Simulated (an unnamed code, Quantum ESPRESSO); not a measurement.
# Charging Ti2NF2 MXene, 1 layer, part 2 of 5

Wanted: the capacitance of Ti2NF2 MXene, 1 layer by the effective screening medium.

Quantum ESPRESSO 7.5; plane-wave DFT, LDA, GBRV ultrasoft pseudopotentials; geometry by the unnamed code with PAW datasets.

So far: Starting point; Relaxation with the unnamed code.

## (3) SCF with pw.x: charge -0.0238 e

ESM with bc3 puts vacuum below and a metal electrode at the cell's upper end, z = c/2, which holds the counter charge and sets the zero of potential. tot_charge counts missing electrons, so a negative value adds electrons. The energies and forces that the log prints for charged cells are not used here.

Level of this step: plane-wave DFT, LDA, GBRV ultrasoft pseudopotentials (Quantum ESPRESSO 7.5).

q0.in reads:

```
&control
  prefix = 'q0'
  outdir = './out'
  pseudo_dir = './pseudo'
  calculation = 'scf'
  tprnfor = .true.
/
&system
  ibrav = 0
  nat = 5
  ntyp = 3
  ecutwfc = 40
  ecutrho = 200
  occupations = 'smearing'
  smearing = 'fd'
  degauss = 0.004
  assume_isolated = 'esm'
  esm_bc = 'bc3'
  tot_charge = -0.0238
/
&electrons
  conv_thr = 1e-08
  mixing_beta = 0.4
  electron_maxstep = 120
  mixing_mode = 'local-TF'
/
ATOMIC_SPECIES
  F   18.9984  f_lda_v1.4.uspp.F.UPF
  Ti  47.8670  ti_lda_v1.4.uspp.F.UPF
  N   14.0070  n_lda_v1.2.uspp.F.UPF
CELL_PARAMETERS angstrom
  3.05869780066966 0.00000000000000 0.00000000000000
  -1.52934890033483 2.64890999787952 -0.00000000000000
  0.00000000000000 -0.00000000000000 20.37238627110000
ATOMIC_POSITIONS crystal
  F   0.333333333333 0.666666666667 -0.064564680053
  Ti  0.666666666667 0.333333333333 -0.003341928894
  N   -0.000000000000 -0.000000000000 0.049086047237
  Ti  0.333333333333 0.666666666667 0.101514023077
  F   0.666666666667 0.333333333333 0.162736782888
K_POINTS automatic
  24 24 1 0 0 0
```

The run is started by

```
> OMP_NUM_THREADS=1 mpirun -n 4 pw.x -nk 4 -in q0.in > q0.out
```

The program printed:

```text
Program PWSCF v.7.5 starts
[citation notice left out]

     Parallel version (MPI & OpenMP), running on       4 processor cores
     Number of MPI processes:                 4
     Threads/MPI process:                     1

     MPI processes distributed on     1 nodes
[...]
Current dimensions of program PWSCF are:
     Max number of different atomic species (ntypx) = 10
     Max number of k-points (npk) =  40000
     Max angular momentum in pseudopotentials (lmaxx) =  4
     Message from routine setup:
     using ibrav=0 with symmetry is DISCOURAGED, use correct ibrav instead

     K-points division:     npool     =       4
     Subspace diagonalization in iterative solution of the eigenvalue problem:
     a serial algorithm will be used

     G-vector sticks info
     --------------------
     sticks:   dense  smooth     PW     G-vecs:    dense   smooth      PW
     Sum         451     367    121                53051    38069    6675

     Using Slab Decomposition

     bravais-lattice index     =            0
     lattice parameter (alat)  =       5.7801  a.u.
     unit-cell volume          =    1113.8899 (a.u.)^3
     number of atoms/cell      =            5
     number of atomic types    =            3
     number of electrons       =        43.02
     number of Kohn-Sham states=           26
     kinetic-energy cutoff     =      40.0000  Ry
     charge density cutoff     =     200.0000  Ry
     scf convergence threshold =      1.0E-08
     mixing beta               =       0.4000
     number of iterations used =            8  local-TF  mixing
     Exchange-correlation= SLA  PZ   NOGX NOGC
                           (   1   1   0   0   0   0   0)

     Effective Screening Medium Method
     =================================
     Boundary Conditions: Vacuum-Slab-Metal
     total charge in unit cell        =  -0.0238
     grid points for fit at edges     =        4

     celldm(1)=   5.780101  celldm(2)=   0.000000  celldm(3)=   0.000000
     celldm(4)=   0.000000  celldm(5)=   0.000000  celldm(6)=   0.000000

     crystal axes: (cart. coord. in units of alat)
               a(1) = (   1.000000   0.000000   0.000000 )
               a(2) = (  -0.500000   0.866025  -0.000000 )
               a(3) = (   0.000000  -0.000000   6.660477 )

     reciprocal axes: (cart. coord. in units 2 pi/alat)
               b(1) = (  1.000000  0.577350  0.000000 )
               b(2) = ( -0.000000  1.154701  0.000000 )
               b(3) = ( -0.000000  0.000000  0.150139 )

     PseudoPot. # 1 for F  read from file:
     ./pseudo/f_lda_v1.4.uspp.F.UPF
     Pseudo is Ultrasoft, Zval =  7.0
     Generated by new atomic code, or converted to UPF format
     Using radial grid of  799 points,  4 beta functions with:
                l(1) =   0
                l(2) =   0
                l(3) =   1
                l(4) =   1
     Q(r) pseudized with  8 coefficients,  rinner =    0.950   0.950   0.950

     PseudoPot. # 2 for Ti read from file:
     ./pseudo/ti_lda_v1.4.uspp.F.UPF
     Pseudo is Ultrasoft + core correction, Zval = 12.0
     Generated by new atomic code, or converted to UPF format
     Using radial grid of  851 points,  6 beta functions with:
                l(1) =   0
                l(2) =   0
                l(3) =   1
                l(4) =   1
                l(5) =   2
                l(6) =   2
     Q(r) pseudized with  6 coefficients,  rinner =    1.000   1.000   1.000
                                                       1.000   1.000

     PseudoPot. # 3 for N  read from file:
     ./pseudo/n_lda_v1.2.uspp.F.UPF
     Pseudo is Ultrasoft + core correction, Zval =  5.0
     Generated by new atomic code, or converted to UPF format
     Using radial grid of  729 points,  4 beta functions with:
                l(1) =   0
                l(2) =   0
                l(3) =   1
                l(4) =   1
     Q(r) pseudized with  8 coefficients,  rinner =    0.900   0.900   0.900

     atomic species   valence    mass     pseudopotential
     F                 7.00    18.99840     F ( 1.00)
     Ti               12.00    47.86700     Ti( 1.00)
     N                 5.00    14.00700     N ( 1.00)

      6 Sym. Ops. (no inversion) found

   Cartesian axes

     site n.     atom                  positions (alat units)
         1        F      tau(   1) = (  -0.0000000   0.5773503  -0.4300316  )
         2        Ti     tau(   2) = (   0.5000000   0.2886751  -0.0222588  )
         3        N      tau(   3) = (   0.0000000  -0.0000000   0.3269365  )
         4        Ti     tau(   4) = (  -0.0000000   0.5773503   0.6761318  )
         5        F      tau(   5) = (   0.5000000   0.2886751   1.0839046  )

     number of k points=    61  Fermi-Dirac smearing, width (Ry)=  0.0040
                       cart. coord. in units 2pi/alat
        k(    1) = (   0.0000000   0.0000000   0.0000000), wk =   0.0034722
        k(    2) = (   0.0000000   0.0481125   0.0000000), wk =   0.0208333
        k(    3) = (   0.0000000   0.0962250   0.0000000), wk =   0.0208333
        k(    4) = (   0.0000000   0.1443376   0.0000000), wk =   0.0208333
        k(    5) = (   0.0000000   0.1924501   0.0000000), wk =   0.0208333
        k(    6) = (   0.0000000   0.2405626   0.0000000), wk =   0.0208333
        k(    7) = (   0.0000000   0.2886751   0.0000000), wk =   0.0208333
        k(    8) = (   0.0000000   0.3367877   0.0000000), wk =   0.0208333
        k(    9) = (   0.0000000   0.3849002   0.0000000), wk =   0.0208333
        k(   10) = (   0.0000000   0.4330127   0.0000000), wk =   0.0208333
[...]
k(   61) = (   0.3333333   0.5773503   0.0000000), wk =   0.0069444

     Dense  grid:    53051 G-vectors     FFT dimensions: (  25,  25, 180)

     Smooth grid:    38069 G-vectors     FFT dimensions: (  24,  24, 160)

     Check: negative core charge=   -0.000002

     Initial potential from superposition of free atoms

     starting charge      40.9999, renormalised to      43.0238

     negative rho (up, down):  3.338E-03 0.000E+00
     Starting wfcs are   32 randomized atomic wfcs

     Self-consistent Calculation

     iteration #  1     ecut=    40.00 Ry     beta= 0.40
     Davidson diagonalization with overlap
     ethr =  1.00E-02,  avg # of iterations =  4.0

     negative rho (up, down):  1.531E-03 0.000E+00

[...]
negative rho (up, down):  2.862E-06 0.000E+00

[...]
total energy              =    -356.41260199 Ry
     estimated scf accuracy    <       0.08443279 Ry

     iteration #  9     ecut=    40.00 Ry     beta= 0.40
[...]
negative rho (up, down):  1.577E-06 0.000E+00

[...]
total energy              =    -356.38882044 Ry
     estimated scf accuracy    <       0.07174782 Ry

     iteration # 10     ecut=    40.00 Ry     beta= 0.40
[...]
negative rho (up, down):  7.317E-05 0.000E+00

[...]
total energy              =    -356.38363412 Ry
     estimated scf accuracy    <       0.01720343 Ry

     iteration # 11     ecut=    40.00 Ry     beta= 0.40
[...]
negative rho (up, down):  1.112E-06 0.000E+00

[...]
total energy              =    -356.37244291 Ry
     estimated scf accuracy    <       0.14545768 Ry

     iteration # 12     ecut=    40.00 Ry     beta= 0.40
[...]
negative rho (up, down):  5.772E-05 0.000E+00

[...]
total energy              =    -356.39597415 Ry
     estimated scf accuracy    <       0.00430695 Ry

     iteration # 13     ecut=    40.00 Ry     beta= 0.40
[...]
c_bands:  1 eigenvalues not converged
     c_bands:  1 eigenvalues not converged
     c_bands:  1 eigenvalues not converged
     c_bands:  1 eigenvalues not converged
     c_bands:  1 eigenvalues not converged
     c_bands:  2 eigenvalues not converged
[...]
negative rho (up, down):  7.863E-03 0.000E+00

[...]
total energy              =    -356.39609876 Ry
     estimated scf accuracy    <       0.00375681 Ry

     iteration # 14     ecut=    40.00 Ry     beta= 0.40
[...]
c_bands:  1 eigenvalues not converged
[...]
negative rho (up, down):  6.347E-03 0.000E+00

[...]
total energy              =    -356.39198918 Ry
     estimated scf accuracy    <       0.03945103 Ry

[...]
iteration # 32     ecut=    40.00 Ry     beta= 0.40
[...]
negative rho (up, down):  3.181E-03 0.000E+00

[...]
total energy              =    -356.39157991 Ry
     estimated scf accuracy    <       0.00000421 Ry

     iteration # 33     ecut=    40.00 Ry     beta= 0.40
[...]
negative rho (up, down):  3.191E-03 0.000E+00

[...]
total energy              =    -356.39157771 Ry
     estimated scf accuracy    <       0.00000190 Ry

     iteration # 34     ecut=    40.00 Ry     beta= 0.40
[...]
negative rho (up, down):  3.252E-03 0.000E+00

[...]
total energy              =    -356.39157940 Ry
     estimated scf accuracy    <       0.00000018 Ry

     iteration # 35     ecut=    40.00 Ry     beta= 0.40
[...]
c_bands:  1 eigenvalues not converged
     c_bands:  2 eigenvalues not converged
     c_bands:  5 eigenvalues not converged
     c_bands:  1 eigenvalues not converged
[...]
negative rho (up, down):  3.267E-03 0.000E+00

[...]
total energy              =    -356.39158320 Ry
     estimated scf accuracy    <       0.00000149 Ry

     iteration # 36     ecut=    40.00 Ry     beta= 0.40
[...]
c_bands:  1 eigenvalues not converged
[...]
negative rho (up, down):  3.268E-03 0.000E+00

[...]
total energy              =    -356.39158018 Ry
     estimated scf accuracy    <       0.00000034 Ry

     iteration # 37     ecut=    40.00 Ry     beta= 0.40
[...]
negative rho (up, down):  3.263E-03 0.000E+00

[...]
total energy              =    -356.39157206 Ry
     estimated scf accuracy    <       0.00000002 Ry

     iteration # 38     ecut=    40.00 Ry     beta= 0.40
[...]
negative rho (up, down):  3.264E-03 0.000E+00

[...]
total energy              =    -356.39157311 Ry
     estimated scf accuracy    <       0.00000002 Ry

     iteration # 39     ecut=    40.00 Ry     beta= 0.40
[...]
negative rho (up, down):  3.266E-03 0.000E+00

[...]
End of self-consistent calculation

          k = 0.0000 0.0000 0.0000 (  4751 PWs)   bands (ev):

   -58.6327 -58.5073 -35.5909 -35.0462 -35.0137 -35.0137 -34.9273 -34.9273
   -26.5066 -26.3248 -17.3610  -9.6656  -8.4320  -8.4320  -8.4002  -8.0164
    -8.0164  -6.4722  -6.1505  -6.1505  -1.9587  -1.9587  -1.1988  -0.0326
    -0.0001   0.0018

          k = 0.0000 0.0481 0.0000 (  4726 PWs)   bands (ev):

   -58.6313 -58.5068 -35.5877 -35.0648 -35.0168 -35.0037 -34.9348 -34.9275
   -26.5026 -26.3211 -17.3518  -9.6409  -8.5580  -8.4262  -8.2828  -8.0532
    -8.0187  -6.4596  -6.2034  -6.1657  -1.9908  -1.9289  -1.1999  -0.0410
     0.0034   0.1009

          k = 0.0000 0.0962 0.0000 (  4724 PWs)   bands (ev):

   -58.6270 -58.5054 -35.5783 -35.1019 -35.0256 -34.9928 -34.9552 -34.9283
   -26.4910 -26.3105 -17.3246  -9.5688  -8.6894  -8.4099  -8.2143  -8.1211
    -8.0256  -6.4324  -6.3461  -6.2083  -2.0851  -1.8417  -1.1966  -0.1192
     0.0259   0.0755

          k = 0.0000 0.1443 0.0000 (  4726 PWs)   bands (ev):

   -58.6202 -58.5032 -35.5636 -35.1495 -35.0389 -35.0005 -34.9731 -34.9301
   -26.4732 -26.2938 -17.2810  -9.4559  -8.7994  -8.3867  -8.3336  -8.0980
    -8.0371  -6.5430  -6.4045  -6.2694  -2.2341  -1.7035  -1.1768  -0.1767
     0.0395   0.0476

          k = 0.0000 0.1925 0.0000 (  4738 PWs)   bands (ev):

   -58.6112 -58.5005 -35.5454 -35.2053 -35.0555 -35.0384 -34.9729 -34.9332
   -26.4508 -26.2725 -17.2235  -9.3156  -8.8785  -8.4979  -8.3617  -8.1325
    -8.0527  -6.7304  -6.3998  -6.3375  -2.4236  -1.5229  -1.1318  -0.1938
     0.0346   0.0852

          k = 0.0000 0.2406 0.0000 (  4744 PWs)   bands (ev):

   -58.6005 -58.4977 -35.5262 -35.2665 -35.0829 -35.0739 -34.9729 -34.9377
   -26.4259 -26.2485 -17.1551  -9.1768  -8.9180  -8.6515  -8.3406  -8.2672
    -8.0716  -6.8720  -6.4169  -6.4010  -2.6346  -1.3100  -1.0567  -0.1553
     0.0406   0.1490

[...]
the Fermi energy is    -1.2898 ev

!    total energy              =    -356.39157529 Ry
     estimated scf accuracy    <          2.1E-09 Ry
     smearing contrib. (-TS)   =      -0.00122302 Ry
     internal energy E=F+TS    =    -356.39035228 Ry

     The total energy is F=E-TS. E is the sum of the following terms:
     one-electron contribution =  -25209.35227038 Ry
     hartree contribution      =   12604.84323899 Ry
     xc contribution           =     -59.62755112 Ry
     ewald contribution        =   12307.74623023 Ry

     convergence has been achieved in  39 iterations

     negative rho (up, down):  3.266E-03 0.000E+00

     Forces acting on atoms (cartesian axes, Ry/au):

     atom    1 type  1   force =     0.00000000   -0.00000000    0.02619814
     atom    2 type  2   force =     0.00000000    0.00000000    0.00440642
     atom    3 type  3   force =    -0.00000000   -0.00000000    0.00066843
     atom    4 type  2   force =     0.00000000    0.00000000   -0.01206479
     atom    5 type  1   force =     0.00000000    0.00000000   -0.01886498

     Total force =     0.034751     Total SCF correction =     0.000279

[...]
=------------------------------------------------------------------------------=
   JOB DONE.
=------------------------------------------------------------------------------=
[...]
```

Numbers from this step:

| Item | Value |
| --- | --- |
| Fermi energy | -1.290 eV |
| vacuum line at the lower end of the cell, over the Fermi level | 4.871 eV |
| slope of the potential above | -0.5311 eV/Å |
| vacuum line at the upper end of the cell, over the Fermi level | 1.290 eV |

Electrostatic potential energy of an electron; zero at the Fermi level. The potential energy, planar mean by z:

| z (Å) | potential energy, planar mean (eV) |
| --- | --- |
| -10.0 | 4.87 |
| -9.5 | 4.87 |
| -9.0 | 4.87 |
| -8.5 | 4.87 |
| -8.0 | 4.87 |
| -7.5 | 4.87 |
| -7.0 | 4.87 |
| -6.5 | 4.87 |
| -6.0 | 4.87 |
| -5.5 | 4.87 |
| -5.0 | 4.87 |
| -4.5 | 4.87 |
| -4.0 | 4.87 |
| -3.5 | 4.87 |
| -3.0 | 4.84 |
| -2.5 | 4.67 |
| -2.0 | 3.29 |
| -1.5 | -4.84 |
| -1.0 | -6.70 |
| -0.5 | -12.2 |
| 0.0 | -18.7 |
| 0.5 | -11.1 |
| 1.0 | -12.8 |
| 1.5 | -11.0 |
| 2.0 | -18.6 |
| 2.5 | -12.2 |
| 3.0 | -6.84 |
| 3.5 | -5.15 |
| 4.0 | 2.94 |
| 4.5 | 4.08 |
| 5.0 | 4.01 |
| 5.5 | 3.78 |
| 6.0 | 3.51 |
| 6.5 | 3.25 |
| 7.0 | 2.98 |
| 7.5 | 2.72 |
| 8.0 | 2.45 |
| 8.5 | 2.19 |
| 9.0 | 1.92 |
| 9.5 | 1.66 |
| 10.0 | 1.39 |

The run needed 39 iterations to bring the estimated error under 1e-08 Ry.

Inside the slab this potential holds the local part of the pseudopotentials, which can be repulsive at the nuclei; only its value in the vacuum has a meaning of its own.

Gauss's law asks for a slope of 180.95 q/A = -0.532 eV/Å in the gap; the run gives -0.531.

## (4) Ground state: charge -0.0119 e

The charge is stepped; where the run before has converged, its density is the start.

q1.in, as its differences from the input of step 3:

```diff
@@ -1,3 +1,3 @@
 &control
-  prefix = 'q0'
+  prefix = 'q1'
   outdir = './out'
@@ -18,3 +18,3 @@
   esm_bc = 'bc3'
-  tot_charge = -0.0238
+  tot_charge = -0.0119
 /
@@ -25,2 +25,3 @@
   mixing_mode = 'local-TF'
+  startingpot = 'file'
 /
```

The run is started by

```
> cp -r out/q0.save out/q1.save
> OMP_NUM_THREADS=1 mpirun -n 4 pw.x -nk 4 -in q1.in > q1.out
```

The program printed:

```text
[banner, memory and clock lines left out]
Program PWSCF v.7.5 starts
[...]
Message from routine setup:
[...]
number of electrons       =        43.01
     number of Kohn-Sham states=           26
     kinetic-energy cutoff     =      40.0000  Ry
     charge density cutoff     =     200.0000  Ry
[...]
number of k points=    61  Fermi-Dirac smearing, width (Ry)=  0.0040
[...]
Dense  grid:    53051 G-vectors     FFT dimensions: (  25,  25, 180)
[...]
The initial density is read from file :
[...]
negative rho (up, down):  3.265E-03 0.000E+00
     Starting wfcs are   32 randomized atomic wfcs
[...]
negative rho (up, down):  3.170E-03 0.000E+00
[...]
estimated scf accuracy    <       0.04591030 Ry
[...]
negative rho (up, down):  3.079E-03 0.000E+00
[...]
estimated scf accuracy    <       0.00273945 Ry
[...]
negative rho (up, down):  2.949E-03 0.000E+00
[...]
estimated scf accuracy    <       0.00125719 Ry
[...]
negative rho (up, down):  2.860E-03 0.000E+00
[...]
estimated scf accuracy    <       0.01456631 Ry
[...]
negative rho (up, down):  2.877E-03 0.000E+00
[...]
estimated scf accuracy    <       0.00019146 Ry
[...]
negative rho (up, down):  2.871E-03 0.000E+00
[...]
estimated scf accuracy    <       0.00071077 Ry
[...]
negative rho (up, down):  2.891E-03 0.000E+00
[...]
estimated scf accuracy    <       0.00017559 Ry
[...]
negative rho (up, down):  2.992E-03 0.000E+00
[...]
estimated scf accuracy    <       0.00002103 Ry
[...]
negative rho (up, down):  2.986E-03 0.000E+00
[...]
estimated scf accuracy    <       0.00004212 Ry
[...]
negative rho (up, down):  3.080E-03 0.000E+00
[...]
estimated scf accuracy    <       0.00001997 Ry
[...]
negative rho (up, down):  3.079E-03 0.000E+00
[...]
estimated scf accuracy    <       0.00001640 Ry
[...]
negative rho (up, down):  3.102E-03 0.000E+00
[...]
estimated scf accuracy    <       0.00000370 Ry
[...]
negative rho (up, down):  3.164E-03 0.000E+00
[...]
estimated scf accuracy    <       0.00000216 Ry
[...]
negative rho (up, down):  3.214E-03 0.000E+00
[...]
estimated scf accuracy    <       0.00000360 Ry
[...]
negative rho (up, down):  3.222E-03 0.000E+00
[...]
estimated scf accuracy    <       0.00000214 Ry
[...]
negative rho (up, down):  3.237E-03 0.000E+00
[...]
estimated scf accuracy    <       0.00000013 Ry
[...]
negative rho (up, down):  3.235E-03 0.000E+00
[...]
estimated scf accuracy    <       0.00000026 Ry
[...]
negative rho (up, down):  3.235E-03 0.000E+00
[...]
estimated scf accuracy    <       0.00000026 Ry
[...]
negative rho (up, down):  3.258E-03 0.000E+00
[...]
estimated scf accuracy    <       0.00000008 Ry
[...]
negative rho (up, down):  3.281E-03 0.000E+00
[...]
estimated scf accuracy    <       0.00000011 Ry
[...]
negative rho (up, down):  3.286E-03 0.000E+00
[...]
the Fermi energy is    -3.0795 ev
!    total energy              =    -356.38966828 Ry
     estimated scf accuracy    <          8.8E-09 Ry
     smearing contrib. (-TS)   =      -0.00120286 Ry
     internal energy E=F+TS    =    -356.38846541 Ry
[...]
one-electron contribution =  -25203.75879486 Ry
     hartree contribution      =   12599.24067125 Ry
     xc contribution           =     -59.61657204 Ry
     ewald contribution        =   12307.74623023 Ry
     convergence has been achieved in  21 iterations
     negative rho (up, down):  3.286E-03 0.000E+00
[...]
Total force =     0.035495     Total SCF correction =     0.000497
[...]
```

Numbers from this step:

- Fermi energy: -3.079 eV
- vacuum line at the lower end of the cell, over the Fermi level: 4.875 eV
- slope of the potential above: -0.2656 eV/Å
- vacuum line at the upper end of the cell, over the Fermi level: 3.079 eV

The electrode's potential over the Fermi level goes from 1.290 to 3.079 eV, the far face's from 4.871 to 4.875 eV.

(Continued in part 3 of 5.)

[Logs are printed without paths, hosts, clocks, repeated set-up lines and the standing remarks that a program may print on its own settings, such as how far it seeks lower states.]

[Hosts, paths, dates, database ids (printed as entryN), source tags and the programs' standing remarks are cut or masked in the printed files.]

[Maps of the electrostatic potential energy from the unnamed code leave out the sawtooth potential of an applied field or a dipole correction, so their vacuum need not be flat; planar profiles and work functions include it.]
